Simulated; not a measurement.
Entries from a set of simulations; values are calculated unless marked as measured.

```cif
data_feibr
_symmetry_space_group_name_H-M 'P 1'
_symmetry_Int_Tables_number 1
_cell_length_a 3.8276
_cell_length_b 3.8276
_cell_length_c 21.1236
_cell_angle_alpha 90.000
_cell_angle_beta 90.000
_cell_angle_gamma 120.000
_cell_volume 268.01
loop_
_atom_site_label
_atom_site_type_symbol
_atom_site_fract_x
_atom_site_fract_y
_atom_site_fract_z
_atom_site_occupancy
I1 I 0.66667 0.33333 0.42606 1
Fe2 Fe 0.00000 0.00000 0.50596 1
Br3 Br 0.33333 0.66667 0.57394 1
_calc_subject '1T-FeBrI monolayer in a perpendicular field'
_calc_method 'plane-wave DFT, PBE-D3(BJ), built-in PAW (and 1 further level or step)'
_calc_program 'unnamed code'
_calc_settings_of_one_run 'cutoff 420 eV, 18×18×1 k-mesh, smearing width 0.02585 eV, collinear spin, 1 layers, stack 1T-FeBrI monolayer, starting moments 0.18 3.43 0.14 μB'
_calc_cost '4 runs, 8 min in all on 2 threads of Arm Neoverse V2, shared host (the runs of this entry)'
_calc_notes 'The run is spin-polarised, with a total moment of 4.00 μB a cell (absolute 4.03). The program’s warnings: dispersion switch in reach and xc potential rough in thin density. There is no gap over 0.03 eV, with or without the field. For an open d or f shell that can be the fault of a semilocal functional without a Hubbard term. Spin-orbit coupling is left out, which matters for the bands of elements this heavy.'
_calc_gap_without_field 'none'
_calc_work_function_upper_face '5.18 eV'
_calc_step_between_the_vacuum_levels '0.398 eV'
_calc_equivalent_conductor_thickness_atoms_held '5.07 Å'
```

```cif
data_hf2cf2
_symmetry_space_group_name_H-M 'P 1'
_symmetry_Int_Tables_number 1
_cell_length_a 3.2557
_cell_length_b 3.2557
_cell_length_c 23.1134
_cell_angle_alpha 90.000
_cell_angle_beta 90.000
_cell_angle_gamma 120.000
_cell_volume 212.17
loop_
_atom_site_label
_atom_site_type_symbol
_atom_site_fract_x
_atom_site_fract_y
_atom_site_fract_z
_atom_site_occupancy
F1 F 0.33333 0.66667 0.38938 1
Hf2 Hf 0.66667 0.33333 0.44798 1
C3 C 0.00000 0.00000 0.50000 1
Hf4 Hf 0.33333 0.66667 0.55202 1
F5 F 0.66667 0.33333 0.61062 1
_calc_subject 'Hf2CF2 MXene monolayer in a perpendicular field'
_calc_method 'plane-wave DFT, PBE-D3(BJ), built-in PAW (and 1 further level or step)'
_calc_program 'unnamed code'
_calc_settings_of_one_run 'cutoff 420 eV, 18×18×1 k-mesh, smearing width 0.02585 eV, 1 layers, stack Hf2CF2 MXene monolayer'
_calc_cost '4 runs, 3.7 min in all on 2 threads of Arm Neoverse V2, shared host (the runs of this entry)'
_calc_notes 'The program’s warnings: xc potential rough in thin density. The main runs have no spin polarisation; a magnetic state could lie lower and would change these results. Spin-orbit coupling is left out, which matters for the bands of elements this heavy. The MXene’s terminations sit over the metal atoms of its far layer; the site over carbon or nitrogen, which some compounds prefer, was not run.'
_calc_gap_without_field 'none'
_calc_work_function_upper_face '3.61 eV'
_calc_equivalent_conductor_thickness_atoms_held '5.31 Å'
```

[Logs are printed without paths, hosts, clocks, repeated set-up lines and the standing remarks that a program may print on its own settings, such as how far it seeks lower states.]

[Hosts, paths, dates, database ids (printed as entryN), source tags and the programs' standing remarks are cut or masked in the printed files.]

[Maps of the electrostatic potential energy from the program leave out the sawtooth potential of an applied field or a dipole correction, so their vacuum need not be flat; planar profiles and work functions include it.]
